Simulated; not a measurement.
Computed results, one entry a study.

```cif
data_geh
_symmetry_space_group_name_H-M 'P 1'
_symmetry_Int_Tables_number 1
_cell_length_a 4.0423
_cell_length_b 4.0423
_cell_length_c 21.8427
_cell_angle_alpha 90.000
_cell_angle_beta 90.000
_cell_angle_gamma 120.000
_cell_volume 309.10
loop_
_atom_site_label
_atom_site_type_symbol
_atom_site_fract_x
_atom_site_fract_y
_atom_site_fract_z
_atom_site_occupancy
H1 H 0.66667 0.33333 0.41204 1
Ge2 Ge 0.66667 0.33333 0.48301 1
Ge3 Ge 0.33333 0.66667 0.51699 1
H4 H 0.33333 0.66667 0.58796 1
_calc_subject 'H-GeGe-H chair monolayer in a perpendicular field'
_calc_method 'plane-wave DFT, PBE-D3(BJ), built-in PAW (and 1 further level or step)'
_calc_program 'unnamed code'
_calc_settings_of_one_run 'cutoff 420 eV, 12×12×1 k-mesh, smearing width 0.02585 eV, 1 layers, stack H-GeGe-H chair monolayer'
_calc_cost '4 runs, 64 s in all on 2 threads of Arm Neoverse V1, shared host (the runs of this entry)'
_calc_notes 'The program’s warnings: xc potential rough in thin density. Semilocal functionals give gaps that are too small, and excitons are not included. Spin-orbit coupling is left out.'
_calc_gap_without_field '1.11 eV'
_calc_ionisation_energy_upper_face '4.89 eV'
_calc_electron_affinity_upper_face '3.78 eV'
_calc_equivalent_conductor_thickness_atoms_held '3.82 Å'
```

[Logs are printed without paths, hosts, clocks, repeated set-up lines and the standing remarks that a program may print on its own settings, such as how far it seeks lower states.]

[Hosts, paths, dates, database ids (printed as entryN), source tags and the programs' standing remarks are cut or masked in the printed files.]

[Maps of the electrostatic potential energy from the program leave out the sawtooth potential of an applied field or a dipole correction, so their vacuum need not be flat; planar profiles and work functions include it.]
